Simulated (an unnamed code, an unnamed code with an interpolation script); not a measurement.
**G0W0 band structure of ThCl4 (I4_1/amd)**

Aim: the G0W0 bands of ThCl4 (I4_1/amd) along the symmetry lines, with the gap off the mesh.

Calculated with the unnamed code; LDA, Wannier functions and G0W0, plane waves, PAW.

## (1) Set-up

Symmetry: I4_1/amd, No. 141, tetragonal system. Conventional cell: a = 8.486 Å, b = 8.486 Å, c = 7.465 Å, α = 90.00°, β = 90.00°, γ = 90.00°. Th has 8 Cl at 2.72 to 2.90 Å nearest. Nearest to Cl lie 2 Th at 2.72 to 2.90 Å. Farther neighbours and most contacts between anions are not listed.

The cell and positions come from the Crystallography Open Database and are kept as given unless a step says otherwise. Spin-orbit coupling is left out unless a step names it.

## (2) LDA bands

The cheap functional maps the bands first; the places of the edges decide which points the dearer methods must see.

This step: DFT, LDA, plane waves, PAW; PAW set soft_1.

Contents of input.yaml:

```yaml
crystal:
  lattice:
    - [-4.243, 4.243, 3.7325]
    - [4.243, -4.243, 3.7325]
    - [4.243, 4.243, -3.7325]
  atoms:
    - { symbol: Th, position: [0.75, 0.25, 0.5] }
    - { symbol: Th, position: [0.0, 0.0, 0.0] }
    - { symbol: Cl, position: [0.2375, 0.9242, 0.3133] }
    - { symbol: Cl, position: [0.6742, 0.8609, 0.1867] }
    - { symbol: Cl, position: [0.6109, 0.9242, 0.6867] }
    - { symbol: Cl, position: [0.6742, 0.4875, 0.8133] }
    - { symbol: Cl, position: [0.5125, 0.3258, 0.1867] }
    - { symbol: Cl, position: [0.0758, 0.7625, 0.6867] }
    - { symbol: Cl, position: [0.1391, 0.3258, 0.8133] }
    - { symbol: Cl, position: [0.0758, 0.3891, 0.3133] }
kpoints:
  mp_grid: { grid: [4, 4, 4] }
  band_path:
    path:
      - [[0.0, 0.0, 0.0], [0.0, 0.0, 0.5], [-0.5, 0.5, 0.5], [0.0, 0.0, 0.0], [0.44346107, 0.44346107, -0.44346107]]
      - [[-0.44346107, 0.55653893, 0.44346107], [-0.5, 0.5, 0.5]]
      - [[0.0, 0.0, 0.5], [0.25, 0.25, 0.25], [0.0, 0.5, 0.0], [0.0, 0.0, 0.0]]
    npoints: 10
hamiltonian:
  xc: lda
  pseudopotentials: { kind: paw, paw: { folder: soft_1 }, xc_functional: pbe }
scf:
  occupations: { method: fermi_dirac, width: 0.02 }
  n_extra_bands: 142
output:
  eigenvalues: true
  fatbands: true
  write_density: true
  write_potential: true
  elf: true
  volumetric_format: npy
```

Command:

```
> dft run input.yaml --threads 8 --pin off --max-ram 18432MiB --backend cpu --events-out ev --progress --plain --runs-dir out
```

Numbers of over 12 decimals in the logs are rounded to 6 here.

Output:

```text
Th: projections on atomic orbitals take those of the free atom [Xe 4f14 5d10] 5f0 6s2 6p6 6d2 7s2, of charge +0.00 (hamiltonian.pseudopotentials.projection_atoms); the dataset's partial waves leave at most 9.7e-5 of an orbital's norm unspanned inside its sphere
scf.n_extra_bands = 142 over 40 filled bands (N_el = 80.0): the run solves 182 bands
Engine: dft, x86_64-unknown-linux-gnu
Pseudopotentials: kind: paw
Pseudopotential: Th, paw, valence charge 12, recommended cutoff 420 eV (normal), soft_1/Th.paw
Pseudopotential: Cl, paw, valence charge 7, recommended cutoff 420 eV (normal), soft_1/Cl.paw
Functional definition: SPW92
  exchange = slater_x
  correlation = pw_c
Crystal: 10 atoms, lattice volume = 268.786 Å³
Basis set: ecut = 420 eV, 5225 PW (Γ)
Bands: 182, of which v1, the nominal top of the filled ones, is band 40 counted from 1 (39 counted from 0)
Symmetry: 16 space group operations
Space group: I41/amd (ITA 141), of the structure as read, at distance tolerance 6.5e-5 Å
k-points: 13 of 64
Non-local potential: Th, projectors of the file, l = 0: 3, l = 1: 2, l = 2: 2, l = 3: 3
Non-local potential: Cl, projectors of the file, l = 0: 2, l = 1: 2, l = 2: 1
PAW form: soft (Blöchl's): semilocal exchange-correlation on the pseudo side does not see the compensation charge
PAW frozen core: Th, regenerated for the run's functional, and the local potential with it (the file was generated under x = pbe(κ = 0.804, μ = 0.219515), c = pbe(β = 0.066725))
PAW frozen core: Cl, regenerated for the run's functional, and the local potential with it (the file was generated under x = pbe(κ = 0.804, μ = 0.219515), c = pbe(β = 0.066725))
PAW one-centre angular grid: Th, 590 points (default); XC on 64 Gauss nodes
PAW one-centre angular grid: Cl, 110 points (default); XC on 64 Gauss nodes
Initial density: superposition of atomic densities (chi_scale 0.1, normalization cell, long waves kept (reshape's long-wave potential 0.02 eV rms))
Initial wavefunctions: pseudopotential atomic-orbital guess
Functional: x = slater, c = lda
SCF iter   1: F=—  HF=-34134.778362 eV  |F-HF|=—  |Δ(HF+E_count)|=         —  Δρ=7.95e-2  dr2=5.54e1  ethr=3.10e-3  ⟨swp⟩=5.1  Hψ=10546  notcnv=0  defer=1281
preconditioner: auto → Resta (q_TF=auto, 2.229 Å⁻¹)  ε∞=1.6  [insulator: Δε(μ)=0.686 eV  Ē_g=24.612 eV  σ=0.020 eV  W_gap=1.00  n_scr=46 (ndim 8)  ℏωp=19.7 eV  f_vac=0.010  D(μ)=0.00/eV (n_scr^D=0)  ε∞_Penn≈1.6]
SCF iter   2: F=—  HF=-34135.110368 eV  |F-HF|=—  |Δ(HF+E_count)|=   3.32e-1  Δρ=5.49e-2  dr2=2.19e1  ethr=3.10e-3  ⟨swp⟩=2.1  Hψ=3398  notcnv=0  defer=1701
SCF iter   3: F=—  HF=-34128.743627 eV  |F-HF|=—  |Δ(HF+E_count)|=    6.37e0  Δρ=2.25e-2  dr2=3.04e0  ethr=3.10e-3  ⟨swp⟩=2.8  Hψ=4010  notcnv=0  defer=1774
SCF iter   4: F=—  HF=-34127.888281 eV  |F-HF|=—  |Δ(HF+E_count)|=   8.55e-1  Δρ=6.06e-3  dr2=1.25e-1  ethr=3.10e-3  ⟨swp⟩=3.2  Hψ=3819  notcnv=0  defer=1738
SCF iter   5: F=—  HF=-34127.853020 eV  |F-HF|=—  |Δ(HF+E_count)|=   3.53e-2  Δρ=1.82e-3  dr2=1.53e-2  ethr=1.57e-4  ⟨swp⟩=2.2  Hψ=1191  notcnv=0  defer=1736
SCF iter   6: F=—  HF=-34127.851839 eV  |F-HF|=—  |Δ(HF+E_count)|=   1.18e-3  Δρ=9.70e-4  dr2=6.48e-3  ethr=1.91e-5  ⟨swp⟩=2.1  Hψ=691  notcnv=0  defer=1736
SCF iter   7: F=—  HF=-34127.850349 eV  |F-HF|=—  |Δ(HF+E_count)|=   1.49e-3  Δρ=3.38e-4  dr2=8.27e-4  ethr=8.11e-6  ⟨swp⟩=2.6  Hψ=1143  notcnv=0  defer=1736
SCF iter   8: F=—  HF=-34127.850145 eV  |F-HF|=—  |Δ(HF+E_count)|=   2.04e-4  Δρ=7.62e-5  dr2=4.09e-5  ethr=1.03e-6  ⟨swp⟩=2.0  Hψ=1084  notcnv=0  defer=1736
SCF iter   9: F=—  HF=-34127.850394 eV  |F-HF|=—  |Δ(HF+E_count)|=   2.49e-4  Δρ=1.46e-5  dr2=1.42e-6  ethr=5.11e-8  ⟨swp⟩=1.1  Hψ=2274  notcnv=0  defer=1736
SCF iter  10: F=-34127.850393 eV  HF=-34127.850393 eV  |F-HF|=1.35e-8  |Δ(HF+E_count)|=   3.34e-7  Δρ=1.53e-6  dr2=1.55e-8  ethr=1.25e-10  ⟨swp⟩=12.5  Hψ=20307  notcnv=0
SCF 1 converged in 10 iterations: F = -34127.850393 eV  dr2 = 1.55e-8
[...]
NSCF: frozen V_eff on 83 k-points
SCF converged after 10 iterations
Free energy (F): -34127.850393 eV
Harris-Foulkes:  -34127.850393 eV  (|F-HF|=1.35e-8)
Internal energy: -34127.850393 eV  (E = F + TS)
E sigma→0 (E₀):  -34127.850393 eV
Fermi energy:    5.764733 eV
--- Per-component energies (eV) ---
  E_band       = -326.331759
  E_kinetic    = 1663.206910
  E_local      = -3066.999895  (includes V_loc(G=0)·N_el)
  E_nonlocal   = 566.978996
  E_hartree    = 964.631695
  E_xc         = -2035.337936
  E_vxc        = -1286.928610  (∫ρ·V_xc dr)
  E_paw        = -27977.725977  (= ΣΔE_a)
  E_vpaw       = -131.851437  (= ΣTr[D̂ρ^β])
  E_aug_tail   = 0.000917  (compensation charges beyond the density's cutoff)
  E_ewald      = -4244.610605
  E_core_change = 2.005502  (= ΣΔE_core)
  E_smearing   = -0.000000  (= −TS)
  E_closure    = -0.000000  (closes the sum)
  Σ components = -34127.850393   (vs F -34127.850393, Δ=0.00e0)
--- Band table (eV; the first three rows and the last of 13) ---
  k-point 0: bands = [... 36 lower, 3.5601, 3.5601, 3.5636, 3.9767, 7.6282, 7.6363, 7.6632, 7.9097, ... 138 higher]
  k-point 1: bands = [... 36 lower, 3.2017, 3.3966, 3.4465, 3.8655, 7.6479, 7.6751, 7.7012, 7.8244, ... 138 higher]
  k-point 2: bands = [... 36 lower, 3.0578, 3.0578, 3.6095, 3.6095, 7.7266, 7.7266, 7.7455, 7.7455, ... 138 higher]
  k-point 12: bands = [... 36 lower, 3.1727, 3.1727, 3.6786, 3.6786, 7.6295, 7.6295, 7.7036, 7.7036, ... 138 higher]
```

The job ended after 25 s (8 threads of INTEL XEON PLATINUM 8581C at 2.10GHz (Emerald Rapids), shared host; peak memory 3.1 GiB; 3.3 min of CPU time).

Reading the cycles: dr2 is the Hartree energy of the density residual (eV), the measure of convergence; HF is the Harris–Foulkes estimate of the energy, which meets the free energy F at convergence.

This step gave:

* filled bands: 40
* gap: 3.626 eV
* valence top at: Γ
* conduction bottom at: k = (0.266, 0.266, -0.266)
* least direct gap: 3.652 eV

The gap is indirect, with the least direct gap 0.03 eV higher.

Electrostatic potential energy in the ac plane of the conventional cell at fractional y = 0.000, with atoms of Th and Cl within 0.2 Å of it. With pseudopotentials it is smooth inside the atoms' cores, unlike the true potential.

Ten even steps from '_' (-69 eV) to '@' (11 eV), each cell a mean:
```
____--##%%@@%%####%%@@@@@@@@@@%%####%%@@%%++..__
..::**%%@@@@@@@@@@%%%%%%##%%%%@@@@@@@@@@%%##==..
++**%%%%@@@@@@@@@@%%**++==++##%%@@@@@@@@@@%%##++
%%%%%%@@@@@@@@@@%%**--____..++%%@@@@@@@@@@@@%%%%
@@@@%%##****%%@@%%++..______--##%%%%##****%%@@@@
@@@@##======**%%%%++..______--##%%##++====**%%@@
@@@@**==--==++%%%%**--____..++%%%%**==--==++%%@@
@@@@##======**%%@@%%**====++##%%@@##======++%%@@
@@@@@@##++**%%@@@@@@%%####%%%%@@@@%%##++**%%@@@@
@@@@@@@@@@@@@@@@@@@@@@@@@@@@@@@@@@@@@@@@@@@@@@@@
@@@@@@@@@@@@@@@@@@@@@@@@@@@@@@@@@@@@@@@@@@@@@@@@
@@@@@@@@@@@@@@@@@@@@@@@@@@@@@@@@@@@@@@@@@@@@@@@@
@@@@@@@@@@@@@@@@@@@@@@@@@@@@@@@@@@@@@@@@@@@@@@@@
@@@@@@@@@@@@@@@@@@@@@@@@@@@@@@@@@@@@@@@@@@@@@@@@
@@@@@@@@@@@@@@@@@@@@@@@@@@@@@@@@@@@@@@@@@@@@@@@@
@@@@@@@@@@@@@@@@@@@@@@@@@@@@@@@@@@@@@@@@@@@@@@@@
%%@@@@@@@@@@@@%%%%@@@@@@@@@@@@@@%%%%@@@@@@@@@@%%
####%%@@@@%%**++++##@@@@@@@@%%**++++##@@@@%%%%##
--==##%%@@##======++%%@@@@@@##======++%%%%##**--
__..==##%%**==--==++%%@@@@@@**==--==++%%%%**::__
____--##%%%%++====**@@@@@@@@%%++====**%%%%++..__
```
Columns run along a (8.5 Å; values clipped at the 3rd and 97th percentile), rows up along c (7.5 Å), edges of the conventional cell, whose origin can differ from the input's. Atoms in or near the plane, at fractional coordinates: Th at (0.50, 0.75), Th at (0.00, 0.00), Cl at (0.19, 0.67), Cl at (0.81, 0.67), Cl at (0.69, 0.08), Cl at (0.31, 0.08).

Valence density in the ac plane of the conventional cell at fractional y = 0.000, with atoms of Th and Cl within 0.2 Å of it. It is the smooth field of the valence electrons, not physical close to the nuclei.

Ten even steps from '_' (0.0 e/Å³) to '@' (1.6 e/Å³), each cell a mean:
```
++%%##::..::==++++--..____..::==++++--....++%%**
@@%%++..__......::....::::......::....__..--##@@
++==::....______....==****++::..________....--++
......::::::......--%%@@%%@@++::......::::::....
__..--++##**==::::++%%++==####--..::++##**==..__
__..++@@@@@@##--::++%%++==####--::++@@@@@@##--__
__..**@@==##@@==::--##%%%%%%++::::##@@==##%%--..
__..++@@%%@@##--....--****++::..::++@@%%@@##::__
____::**%%##==..____....::..____..::**%%##==..__
______::::::..____________________....::::..____
________________________________________________
________________________________________________
________________________________________________
________________________________________________
________________________________________________
________________________________________________
__________..::----..________..::----..__________
::::..__..--##@@%%++..____..--##@@%%++::____..::
%%**--..::**@@##%%%%--____..++@@##%%%%--..::==##
##%%**::--**@@++##%%--..__..**@@++##@@==::==%%%%
==##%%--::++%%@@@@##::____..==@@@@@@##--::++%%++
```
Columns run along a (8.5 Å), rows up along c (7.5 Å), edges of the conventional cell, whose origin can differ from the input's. Atoms in or near the plane, at fractional coordinates: Th at (0.50, 0.75), Th at (0.00, 0.00), Cl at (0.19, 0.67), Cl at (0.81, 0.67), Cl at (0.69, 0.08), Cl at (0.31, 0.08).

## (3) Wannier functions (Cl:3p Th:6d Th:5f) on 8×8×8

Localised functions give a small Hamiltonian that interpolates between mesh points at no cost.

This step: maximally localised Wannier functions, LDA, plane waves, PAW; PAW set soft_1.

input.yaml, the sections that differ from step 2:

```yaml
kpoints:
  mp_grid: { grid: [4, 4, 4] }
scf:
  occupations: { method: fixed }
  n_extra_bands: 142
output:
  wannier:
    kmesh: [8, 8, 8]
    projections:
      - { species: Cl, l: p, shell: 3 }
      - { species: Th, l: d, shell: 6 }
      - { species: Th, l: f, shell: 5 }
    minimise: true
    write_hr: true
    seedname: w
    conv_tol: 1.0e-06
    max_iter: 20000
    stability_check: false
    disentanglement:
      window: [-0.07, 13.17]
      frozen_window: [-0.07, 9.5]
      conv_tol: 1.0e-08
# crystal, hamiltonian: as in step 2
```

Output:

```text
[...]
Crystal: 10 atoms, lattice volume = 268.786 Å³
Basis set: ecut = 420 eV, 5225 PW (Γ)
Bands: 182, of which v1, the nominal top of the filled ones, is band 40 counted from 1 (39 counted from 0)
Symmetry: 16 space group operations
[...]
k-points: 13 of 64
[...]
SCF iter   1: F=—  HF=-34134.778741 eV  |F-HF|=—  |Δ(HF+E_count)|=         —  Δρ=7.96e-2  dr2=5.56e1  ethr=3.10e-3  ⟨swp⟩=4.0  Hψ=8290  notcnv=0  defer=1695
[...]
SCF iter  10: F=-34127.850393 eV  HF=-34127.850393 eV  |F-HF|=7.50e-8  |Δ(HF+E_count)|=   2.60e-6  Δρ=3.57e-6  dr2=7.97e-8  ethr=1.25e-10  ⟨swp⟩=14.0  Hψ=21797  notcnv=0
SCF 1 converged in 10 iterations: F = -34127.850393 eV  dr2 = 7.97e-8
[...]
NSCF: frozen V_eff on 63 k-points
the Wannier pass solved 63 of the 512 points of its mesh, and has the states at the others by symmetry: states obtained by the crystal's operations at points that were solved too leave a residual of 9.03e-13 eV (read by the count's bands and the next), within 6.67e-6 eV
SCF converged after 10 iterations
Free energy (F): -34127.850393 eV
[...]
Internal energy: -34127.850393 eV  (E = F + TS)
E sigma→0 (E₀):  -34127.850393 eV
Fermi energy:    3.976733 eV
[...]
--- Band table (eV; the first three rows and the last of 13) ---
  k-point 0: bands = [... 36 lower, 3.5601, 3.5601, 3.5636, 3.9767, 7.6281, 7.6362, 7.6630, 7.9096, ... 138 higher]
  k-point 1: bands = [... 36 lower, 3.2017, 3.3967, 3.4465, 3.8655, 7.6478, 7.6749, 7.7010, 7.8243, ... 138 higher]
  k-point 2: bands = [... 36 lower, 3.0578, 3.0578, 3.6095, 3.6095, 7.7265, 7.7265, 7.7453, 7.7453, ... 138 higher]
  k-point 12: bands = [... 36 lower, 3.1727, 3.1727, 3.6786, 3.6786, 7.6294, 7.6294, 7.7035, 7.7035, ... 138 higher]
Wannier search: line search 1 of at most 20000: gauge-dependent spread (as the search counts it) 13.1334831 Å², largest recent change 5.1e-1 Å² against conv_tol 1.0e-6 Å², 0 stops escaped
[...]
```

The job ended after 15 min (8 threads; peak memory 10 GiB).

Numbers from this step:

```
gauge-invariant spread     : 76.86 Å²
diagonal spread            : 0.01047 Å²
off-diagonal spread        : 7.299 Å²
total spread               : 84.17 Å²
least projectability       : 0.4703
localisation steps         : 11451
disentanglement steps      : 264
r.m.s. interpolation error : 8.84e-5 eV
r.m.s. error near the gap  : 9.67e-5 eV
```

Near the gap the model misses directly solved bands by 0.1 meV r.m.s. and by 1 meV at most in the window tested. This tests the starting bands, not the corrections carried with them.

Wannier functions, by row, the first 40 of 48 rows:

```tsv
function	x (Å)	y (Å)	z (Å)	spread (Å²)	nearest atom	distance (Å)
1	4.243	-1.572	3.126	1.48	Cl3	0.042
2	4.243	-1.584	3.173	1.265	Cl3	0.006
3	4.243	-1.624	3.182	1.707	Cl3	0.043
4	1.572	0	4.992	1.481	Cl4	0.042
5	1.624	0	5.049	1.707	Cl4	0.043
6	1.584	0	5.039	1.265	Cl4	0.006
7	4.243	1.572	3.126	1.481	Cl5	0.042
8	4.243	1.584	3.173	1.264	Cl5	0.006
9	4.243	1.624	3.182	1.707	Cl5	0.043
10	2.671	4.243	1.26	1.48	Cl6	0.042
11	2.619	4.243	1.316	1.707	Cl6	0.043
12	2.659	4.243	1.306	1.264	Cl6	0.006
13	0	1.572	2.473	1.481	Cl7	0.042
14	0	1.584	2.426	1.265	Cl7	0.006
15	0	1.624	2.417	1.708	Cl7	0.043
16	5.815	0	0.606	1.48	Cl8	0.042
17	5.867	0	0.55	1.708	Cl8	0.043
18	5.827	0	0.56	1.264	Cl8	0.006
19	4.243	2.671	-1.26	1.48	Cl9	0.042
20	4.243	2.659	-1.306	1.265	Cl9	0.006
21	4.243	2.619	-1.316	1.707	Cl9	0.043
22	2.671	0	0.606	1.48	Cl10	0.042
23	2.619	0	0.55	1.707	Cl10	0.043
24	2.659	0	0.56	1.265	Cl10	0.006
25	-0.111	4.024	2.206	2.194	Th1	0.419
26	0.25	4.112	1.544	2.195	Th1	0.429
27	0.11	4.52	2.179	2.192	Th1	0.432
28	-0.202	3.872	1.617	2.062	Th1	0.49
29	0.355	4.536	1.982	1.8	Th1	0.475
30	-0.215	0.11	0.341	2.194	Th2	0.418
31	0.281	-0.111	0.311	2.192	Th2	0.433
32	-0.134	-0.249	-0.323	2.195	Th2	0.429
33	-0.373	0.201	-0.246	2.063	Th2	0.49
34	0.294	-0.355	0.113	1.797	Th2	0.474
35	-0.246	4.334	1.535	2.193	Th1	0.422
36	0.343	4.049	2.146	2.078	Th1	0.483
37	0.212	4.572	1.583	2.056	Th1	0.483
38	-0.359	3.964	2.012	1.833	Th1	0.477
39	-0.284	4.591	1.705	1.831	Th1	0.478
40	0.288	3.881	1.766	1.799	Th1	0.473
```

Frozen up to 5.53 eV; above it the model need not follow the bands. Electronic bands along the path, in eV, zero at the valence-band top:

```tsv
point	band 37	band 38	band 39	band 40	band 41	band 42	band 43	band 44
Γ	-0.42	-0.42	-0.41	0.00	3.65	3.66	3.69	3.93
halfway	-0.78	-0.58	-0.53	-0.11	3.67	3.70	3.72	3.85
X	-0.92	-0.92	-0.37	-0.37	3.75	3.75	3.77	3.77
halfway	-0.78	-0.78	-0.45	-0.45	3.69	3.69	3.77	3.77
M	-0.80	-0.80	-0.30	-0.30	3.65	3.65	3.73	3.73
halfway	-0.80	-0.72	-0.36	-0.23	3.67	3.70	3.72	3.82
Γ	-0.42	-0.42	-0.41	0.00	3.65	3.66	3.69	3.93
halfway	-0.74	-0.50	-0.50	-0.50	3.63	3.72	3.74	3.76
Z	-0.99	-0.65	-0.32	-0.32	3.66	3.66	3.69	3.75
jump to Z0	-0.99	-0.65	-0.32	-0.32	3.66	3.66	3.69	3.75
halfway	-0.89	-0.72	-0.30	-0.30	3.65	3.65	3.71	3.74
M	-0.80	-0.80	-0.30	-0.30	3.65	3.65	3.73	3.73
jump to X	-0.92	-0.92	-0.37	-0.37	3.75	3.75	3.77	3.77
halfway	-0.81	-0.81	-0.38	-0.38	3.75	3.75	3.77	3.77
P	-0.59	-0.59	-0.46	-0.46	3.74	3.74	3.78	3.78
halfway	-0.61	-0.60	-0.53	-0.45	3.70	3.70	3.75	3.77
N	-0.63	-0.59	-0.58	-0.47	3.67	3.67	3.70	3.76
halfway	-0.63	-0.47	-0.44	-0.29	3.67	3.68	3.68	3.82
Γ	-0.42	-0.42	-0.41	0.00	3.65	3.66	3.69	3.93
```

The same for Kohn-Sham, solved directly:

```tsv
point	band 37	band 38	band 39	band 40	band 41	band 42	band 43	band 44
Γ	-0.42	-0.42	-0.41	0.00	3.65	3.66	3.69	3.93
X	-0.92	-0.92	-0.37	-0.37	3.75	3.75	3.77	3.77
M	-0.80	-0.80	-0.30	-0.30	3.65	3.65	3.73	3.73
Γ	-0.42	-0.42	-0.41	0.00	3.65	3.66	3.69	3.93
Z	-0.99	-0.65	-0.32	-0.32	3.66	3.66	3.69	3.75
Z0	-0.99	-0.65	-0.32	-0.32	3.66	3.66	3.69	3.75
M	-0.80	-0.80	-0.30	-0.30	3.65	3.65	3.73	3.73
X	-0.92	-0.92	-0.37	-0.37	3.75	3.75	3.77	3.77
P	-0.59	-0.59	-0.46	-0.46	3.74	3.74	3.78	3.78
N	-0.63	-0.59	-0.58	-0.47	3.67	3.67	3.71	3.76
Γ	-0.42	-0.42	-0.41	0.00	3.65	3.66	3.69	3.93
```

[end of part 1 of 2]

[Paths, hosts, dates, memory and timing lines, banners, echoed tables and standing remarks are left out of the program output.]

[Logs are printed without paths, hosts, clocks, repeated set-up lines and the standing remarks that a program may print on its own settings, such as how far it seeks lower states.]

[Runs of the session that timed out or met a known fault of the program may be left out.]

[Hosts, paths, dates, database ids (printed as entryN), source tags and the programs' standing remarks are cut or masked in the printed files.]
